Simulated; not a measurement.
# AlVZn in the AlB2 type: electron–phonon coupling and resistivity

Aim: how strongly do electrons couple to phonons in AlVZn in the AlB2 type, and what resistivity does that give?

Calculated with an electronic-structure code; DFT PBE, scalar-relativistic, plane waves, PAW; PAW set soft_1.

Most raw output is cut from this account.

The structure was built from a prototype and need not be the compound's stable phase.

### Step 1. The starting structure

It takes space group P-6m2 (No. 187, hexagonal). The conventional cell has a = 3.685 Å, b = 3.685 Å, c = 3.869 Å, α = 90.00°, β = 90.00°, γ = 120.00°. Nearest to V lie 6 Al at 2.88 Å and 6 Zn at 2.88 Å. Al has 3 Zn at 2.13 Å and 6 V at 2.88 Å nearest. Nearest to Zn lie 3 Al at 2.13 Å and 6 V at 2.88 Å. Farther neighbours are not listed.

### Step 2. Rough relaxation

Large forces or a large pressure at the start call for a first relaxation with loose thresholds.

The input, input.yaml:

```yaml
crystal:
  lattice:
    - [3.68508, 0.0, 0.0]
    - [-1.84254, 3.19138, 0.0]
    - [0.0, 0.0, 3.86934]
  atoms:
    - { symbol: V, position: [0.0, 0.0, 0.0] }
    - { symbol: Al, position: [0.33333333, 0.66666667, 0.5] }
    - { symbol: Zn, position: [0.66666667, 0.33333333, 0.5] }
kpoints:
  mp_grid: { grid: [6, 6, 6] }
hamiltonian:
  xc: pbe
  pseudopotentials: { kind: paw, paw: { folder: soft_1 } }
scf:
  occupations: { method: gaussian, width: 0.1 }
output:
  forces: true
  stress: true
  eigenvalues: true
relax:
  adjacent_minimum: "off"
  f_tol: 0.05
  max_steps: 80
  cell: { stress_tol: 0.5 }
```

Launch:

```console
dft run input.yaml --threads 4 --pin off --max-ram 12288MiB --backend cpu --events-out ev --progress --plain --runs-dir out
```

Run time: 6.8 s. Hardware: 4 threads of AMD EPYC 9R14 (Zen 4), shared host; peak memory 0.52 GiB.

This run has no spin polarisation, although V can carry a moment.

Relaxation path:

```
step  energy less that of the first step (eV)  largest force component (eV/Å)  pressure (GPa)  volume (Å³)
   1                                   0.0000                          0.0000           10.37        45.51
   2                                  -0.6663                          0.0000            4.96        45.92
   3                                  -1.1175                          0.0000            2.27        45.65
   4                                  -1.4617                          0.0000            1.36        44.89
   5                                  -1.7698                          0.0000            1.33        43.87
   6                                  -1.9924                          0.0000            2.14        42.83
   7                                  -2.0987                          0.0000            2.30        42.23
   8                                  -2.1025                          0.0000           -0.83        43.18
   9                                  -2.1033                          0.0000            0.02        42.91
 10*                                  -2.1294                          0.0000            1.04        42.91
  11                                  -2.1314                          0.0000            0.12        43.21
 12*                                  -2.1316                          0.0000            0.13        43.21
```

Relaxation steps marked * repeat the geometry before them on a plane-wave basis chosen anew for their cell, so energy and pressure can jump there.

The run keeps the 12 symmetry operations that it works with, so distortions that break them were not tested.

```
     cell as run  before  after   change
           a (Å)   3.685  4.258  +15.5 %
           b (Å)   3.685  4.258  +15.5 %
           c (Å)   3.869  2.752  -28.9 %
volume (Å³/atom)   15.17  14.40   -5.0 %
```

Final coordinates:

```xyz
3
Lattice="4.2578 0.0000 0.0000 -2.1289 3.6874 0.0000 0.0000 0.0000 2.7520" Properties=species:S:1:pos:R:3 pbc="T T T"
V     0.0000    0.0000    0.0000
Al    0.0000    2.4583    1.3760
Zn    2.1289    1.2291    1.3760
```

This step gave:

```
pressure          : 0.1255 GPa
volume per atom   : 14.40 Å³/atom
metallic on mesh  : yes
gap on the k-mesh : 0 eV
```

The largest force is now zero by symmetry and the largest stress component 0.15 GPa.

### Step 3. Relaxing cell and atoms

Lattice constant and positions set the bands and the force constants, so the cell is relaxed first.

input.yaml, the sections that differ from step 2:

```yaml
crystal:
  lattice:
    - [4.2578244295, 0.0, 0.0]
    - [-2.1289122148, 3.6873841208, 0.0]
    - [0.0, 0.0, 2.7520385378]
  atoms:
    - { symbol: V, position: [0.0, 0.0, 0.0] }
    - { symbol: Al, position: [0.3333333333, 0.6666666667, 0.5] }
    - { symbol: Zn, position: [0.6666666667, 0.3333333333, 0.5] }
kpoints:
  mp_grid: { grid: [9, 9, 10] }
relax:
  adjacent_minimum: "off"
  f_tol: 0.005
  max_steps: 80
  cell: { stress_tol: 0.05 }
# hamiltonian, scf, output: as in step 2
```

The job ended after 4.3 s (4 threads; peak memory 0.56 GiB).

Relaxation path:

```
step  energy less that of the first step (eV)  largest force component (eV/Å)  pressure (GPa)  volume (Å³)
   1                                   0.0000                          0.0000            0.03        43.21
   2                                  -0.0002                          0.0000           -0.09        43.25
   3                                  -0.0002                          0.0000            0.02        43.21
   4                                  -0.0002                          0.0000            0.02        43.21
```

The log counts 1 steps on a newly chosen plane-wave basis, not all of them marked here; energy and pressure can jump at such steps.

```
conventional cell, symmetrised  before  after  change
                         a (Å)   4.258  4.253  -0.1 %
                         b (Å)   4.258  4.253  -0.1 %
                         c (Å)   2.752  2.759  +0.2 %
              volume (Å³/atom)   14.40  14.40  +0.0 %
```

The relaxed structure:

```
V Al Zn
1.0
     4.25282    0.00000    0.00000
    -2.12641    3.68305    0.00000
     0.00000    0.00000    2.75886
V Al Zn
1 1 1
Direct
  0.00000 0.00000 0.00000
  0.33333 0.66667 0.50000
  0.66667 0.33333 0.50000
```

Numbers from this step:

| Item | Value |
| --- | --- |
| pressure | 0.02471 GPa |

The largest force is now zero by symmetry and the largest stress component 0.028 GPa.

### Step 4. Tight relaxation

No force is left; the cell is relaxed once more with another smearing and tight thresholds.

input.yaml, the sections that differ from step 3:

```yaml
crystal:
  lattice:
    - [4.252820783, 0.0, 0.0]
    - [-2.1264103915, 3.6830508358, 0.0]
    - [0.0, 0.0, 2.7588602351]
  atoms:
    - { symbol: V, position: [0.0, 0.0, 0.0] }
    - { symbol: Al, position: [0.3333333333, 0.6666666667, 0.5] }
    - { symbol: Zn, position: [0.6666666667, 0.3333333333, 0.5] }
kpoints:
  mp_grid: { grid: [9, 9, 9] }
scf:
  occupations: { method: methfessel_paxton, width: 0.2 }
relax:
  adjacent_minimum: "off"
  f_tol: 0.001
  max_steps: 60
  cell: { stress_tol: 0.01 }
# hamiltonian, output: as in step 3
```

The job ended after 3.6 s (4 threads; peak memory 0.57 GiB).

Little changed from the start: no atom moved by 0.005 Å and no cell edge by 0.1 %.

This step gave:

* pressure: -3.67e-6 GPa

The largest force is now zero by symmetry and the largest stress component 4.2e-5 GPa, small enough for phonons.

### Step 5. Phonons: q 2×2×2, k 4×4×6

Before any scattering is computed, the phonons show whether the structure is a minimum.

The input, input.yaml:

```yaml
crystal:
  lattice:
    - [4.2535856692, 0.0, 0.0]
    - [-2.1267928346, 3.6837132467, 0.0]
    - [0.0, 0.0, 2.757188684]
  atoms:
    - { symbol: V, position: [0.0, 0.0, 0.0] }
    - { symbol: Al, position: [0.3333333333, 0.6666666667, 0.5] }
    - { symbol: Zn, position: [0.6666666667, 0.3333333333, 0.5] }
kpoints:
  mp_grid: { grid: [4, 4, 6] }
hamiltonian:
  xc: pbe
  pseudopotentials: { kind: paw, paw: { folder: soft_1 } }
scf:
  occupations: { method: methfessel_paxton, width: 0.2 }
output:
  eigenvalues: true
phonons:
  method: dfpt
  qmesh: [2, 2, 2]
  temperatures: { t_max: 1000, t_step: 50 }
  qpath:
    path:
      - [[0.0, 0.0, 0.0], [0.5, 0.0, 0.0], [0.33333333, 0.33333333, 0.0], [0.0, 0.0, 0.0], [0.0, 0.0, 0.5], [0.5, 0.0, 0.5], [0.33333333, 0.33333333, 0.5], [0.0, 0.0, 0.5]]
      - [[0.5, 0.0, 0.5], [0.5, 0.0, 0.0]]
      - [[0.33333333, 0.33333333, 0.5], [0.33333333, 0.33333333, 0.0]]
    npoints: 10
```

Wall time 14 s (4 threads); peak memory 0.63 GiB.

Numbers from this step:

```
zero point energy                                                              : 0.1151 eV/cell
share of imaginary modes in the plain interpolation between solved wavevectors : 0
highest frequency, solved or plainly interpolated                              : 361.6 cm⁻¹
Debye temperature (second moment)                                              : 419 K
```

Solved on the 2×2×2 mesh alone; all other wavevectors are interpolated. Phonon branches along the path, in cm⁻¹:

```
    point  branch 1  branch 2  branch 3  branch 4  branch 5  branch 6  branch 7  branch 8  branch 9
        Γ         0         0         0        80       213       213       220       344       344
  halfway        55        64       108       126       185       187       213       341       353
        M        76       105       143       144       151       195       202       330       362
  halfway        77       104       135       147       148       201       208       330       359
        K        78       106       128       142       150       200       221       329       357
  halfway        62        68       116       142       175       185       211       341       354
        Γ         0         0         0        80       213       213       220       344       344
  halfway        95        95       102       137       219       219       262       343       343
        A       130       130       135       143       229       229       319       342       342
  halfway       125       128       137       178       209       232       322       338       346
        L       121       123       153       190       196       235       323       336       349
  halfway       117       125       160       192       196       233       323       327       356
        H       114       126       167       193       194       231       321       323       360
  halfway       122       134       136       184       205       232       322       334       349
        A       130       130       135       143       229       229       319       342       342
jump to L       121       123       153       190       196       235       323       336       349
  halfway       101       114       163       169       192       198       260       333       356
        M        76       105       143       144       151       195       202       330       362
jump to H       114       126       167       193       194       231       321       323       360
  halfway       101       110       149       184       192       207       262       326       359
        K        78       106       128       142       150       200       221       329       357
```

Lowest modes at the softest wavevector of the mesh. The modes at q = (0.500, 0.000, 0.000) (shares of kinetic energy by element, %):

```
mode  frequency (cm⁻¹)  V %  Al %  Zn %
   1              75.6    1     1    98
   2             104.8    5    18    77
   3             143.2   88    11     0
   4             143.8   10    88     2
   5             151.3   69     4    27
   6             194.7   30     2    67
```

Displacements in mode 1 (75.6 cm⁻¹), the largest set to 1, in the home cell:
```
V1   0.00  0.00  0.12
Al2  0.00  0.00  0.16
Zn3  0.00  0.00 -1.00
```

Displacements in mode 2 (104.8 cm⁻¹), the largest set to 1, in the home cell:
```
V1  -0.16  0.28  0.00
Al2  0.43 -0.75  0.00
Zn3  0.58 -1.00  0.00
```

Among the solved wavevectors the lowest mode, translations apart, is 75.6 cm⁻¹, so these are real on this k mesh.

### Step 6. Coupling and resistivity: q 2×2×2, k 4×4×6, scattering 8×8×12

The cheapest meshes give a first estimate and the cost of a run.

input.yaml, as its differences from that of step 5:

```diff
@@ -28 +28,6 @@
     npoints: 10
+  electrical_resistivity:
+    mesh: [8, 8, 12]
+    temperatures: [20.0, 50.0, 77.0, 100.0, 150.0, 200.0, 300.0, 400.0, 600.0, 800.0]
+  superconductivity: { mesh: [8, 8, 12], eliashberg_equations: false }
+  electron_occupations: "off"
```

Elapsed: 37 s, on 4 threads; peak memory 0.77 GiB; 2.2 min of CPU time.

This step gave:

- resistivity at 300 K: 52.27 μΩ cm, mean of the axes
- coupling constant λ: 0.4488
- density of states at the Fermi level: 1.577 states/eV a spin and cell
- log mean phonon energy ħω_log: 18.14 meV
- transport coupling constant λ_tr: 0.4064, 0.4064, 0.5983 (xx, yy, zz)
- Drude plasma energy: 2.679, 2.679, 4.387 eV (xx, yy, zz)
- resistivity times mean free path: 15.24, 15.24, 8.002 × 10⁻¹⁶ Ω m² (xx, yy, zz)
- second-moment phonon energy ħω₂: 21.24 meV

The Eliashberg function α²F has structure finer than the step of the table below, so its rows give means over 1 meV, whole bins alone (the curve runs from 0.175 to 44.7 meV). Peaks (meV: height): α²F 14.2: 0.256, 19.4: 0.323, 21.9: 0.281, 24.3: 0.377, 28.5: 0.224, 41.2: 0.163, 44.3: 0.176; α²F tr 14.2: 0.256, 19.4: 0.378, 21.9: 0.315, 24.7: 0.385, 28.5: 0.271, 41.2: 0.176, 44.3: 0.199.

Eliashberg function α²F against phonon energy; means over each step:

```
phonon energy (meV)      α²F   α²F tr
                  1        0        0
                  2   1.3e-4   4.0e-5
                  3   7.0e-4   2.2e-4
                  4  0.00255   9.0e-4
                  5  0.00551  0.00254
                  6   0.0102  0.00588
                  7   0.0160   0.0107
                  8   0.0229   0.0175
                  9   0.0375   0.0322
                 10   0.0601   0.0570
                 11   0.0783   0.0741
                 12    0.115    0.103
                 13    0.155    0.143
                 14    0.208    0.206
                 15    0.195    0.221
                 16    0.114    0.127
                 17    0.139    0.168
                 18    0.222    0.264
                 19    0.300    0.349
                 20    0.289    0.337
                 21    0.229    0.259
                 22    0.256    0.287
                 23    0.225    0.239
                 24    0.276    0.257
                 25    0.257    0.262
                 26    0.168    0.159
                 27    0.166    0.163
                 28    0.168    0.192
                 29   0.0816   0.0975
                 30   0.0100   0.0135
                 31   0.0105   0.0139
                 32   0.0111   0.0144
                 33   0.0119   0.0149
                 34   0.0125   0.0152
                 35   0.0132   0.0154
                 36   0.0154   0.0174
                 37   0.0200   0.0225
                 38   0.0199   0.0225
                 39   0.0359   0.0416
                 40   0.0330   0.0374
                 41    0.104    0.112
                 42    0.113    0.128
                 43   0.0851   0.0926
                 44    0.117    0.130
```

By its own test the run is not converged in the mesh. λ = 0.449 and 52.3 μΩ cm at 300 K. The run's own test puts 17 % between its two finest meshes on the component of the resistivity at 300 K that moves most, so it is not converged.

### Step 7. Electron–phonon run: q 3×3×3, k 6×6×9, scattering 8×8×12

The next rung changes the q mesh, which sets the reach of the force constants and couplings; the k mesh of the density and its response; the phonon self-energy between the q points, now taken in.

input.yaml, as its differences from that of step 6:

```diff
@@ -10,3 +10,3 @@
 kpoints:
-  mp_grid: { grid: [4, 4, 6] }
+  mp_grid: { grid: [6, 6, 9] }
 hamiltonian:
@@ -20,3 +20,3 @@
   method: dfpt
-  qmesh: [2, 2, 2]
+  qmesh: [3, 3, 3]
   temperatures: { t_max: 1000, t_step: 50 }
@@ -31,3 +31,2 @@
     temperatures: [20.0, 50.0, 77.0, 100.0, 150.0, 200.0, 300.0, 400.0, 600.0, 800.0]
-  superconductivity: { mesh: [8, 8, 12], eliashberg_equations: false }
-  electron_occupations: "off"
+  superconductivity: { mesh: [8, 8, 12] }
```

Elapsed: 5.1 min, on 4 threads; peak memory 5.6 GiB; 20 min of CPU time.

Numbers from this step:

```
zero point energy                                 : 0.1152 eV/cell
highest frequency, solved or plainly interpolated : 361.8 cm⁻¹
resistivity at 300 K                              : 56.73 μΩ cm, mean of the axes
coupling constant λ                               : 0.5014
density of states at the Fermi level              : 1.647 states/eV a spin and cell
log mean phonon energy ħω_log                     : 16.9 meV
transport coupling constant λ_tr                  : 0.4501, 0.4501, 0.6913 (xx, yy, zz)
Drude plasma energy                               : 2.719, 2.719, 4.364 eV (xx, yy, zz)
resistivity times mean free path                  : 14.51, 14.51, 8.055 × 10⁻¹⁶ Ω m² (xx, yy, zz)
second-moment phonon energy ħω₂                   : 20.15 meV
```

By its own test the run is not converged in the mesh. λ = 0.501 and 56.7 μΩ cm at 300 K, against 0.449 and 52.3 in the run with q 2×2×2, k 4×4×6, scattering 8×8×12 (+11.7 % and +8.5 %). N(E_F) moves by +4.4 % and the coupling-weighted phonon energy by -5.1 %; λ goes as N/ω², which would give +16.0 % if the matrix elements stayed. The run's own test puts 17 % between its two finest meshes on the component of the resistivity at 300 K that moves most, more than that change; on the next coarser mesh the mean ρ changes by +7.4 % between the two runs, against +8.5 % on the finest.

### Step 8. Coupling and resistivity: scattering mesh 18×18×20

The next rung changes the scattering mesh, which samples the Fermi surface.

input.yaml, as its differences from that of step 7:

```diff
@@ -29,4 +29,4 @@
   electrical_resistivity:
-    mesh: [8, 8, 12]
+    mesh: [18, 18, 20]
     temperatures: [20.0, 50.0, 77.0, 100.0, 150.0, 200.0, 300.0, 400.0, 600.0, 800.0]
-  superconductivity: { mesh: [8, 8, 12] }
+  superconductivity: { mesh: [18, 18, 20] }
```

Wall time 6.6 min (4 threads); peak memory 5.6 GiB.

Numbers from this step:

* resistivity at 300 K: 58.22 μΩ cm, mean of the axes
* coupling constant λ: 0.5056
* density of states at the Fermi level: 1.765 states/eV a spin and cell
* log mean phonon energy ħω_log: 16.71 meV
* transport coupling constant λ_tr: 0.4589, 0.4589, 0.6633 (xx, yy, zz)
* Drude plasma energy: 2.721, 2.721, 4.118 eV (xx, yy, zz)
* resistivity times mean free path: 14.23, 14.23, 8.016 × 10⁻¹⁶ Ω m² (xx, yy, zz)
* second-moment phonon energy ħω₂: 20.07 meV

By its own test the run is not converged in the mesh. λ = 0.506 and 58.2 μΩ cm at 300 K, against 0.501 and 56.7 in the run with q 3×3×3, k 6×6×9, scattering 8×8×12 (+0.8 % and +2.6 %). The run's own test puts 8 % between its two finest meshes on the component of the resistivity at 300 K that moves most, more than that change.

(Part 1 of 2 ends here.)

[Logs are printed without paths, hosts, clocks, repeated set-up lines and the standing remarks that a program may print on its own settings, such as how far it seeks lower states.]

[Hosts, paths, dates, database ids (printed as entryN), source tags and the programs' standing remarks are cut or masked in the printed files.]
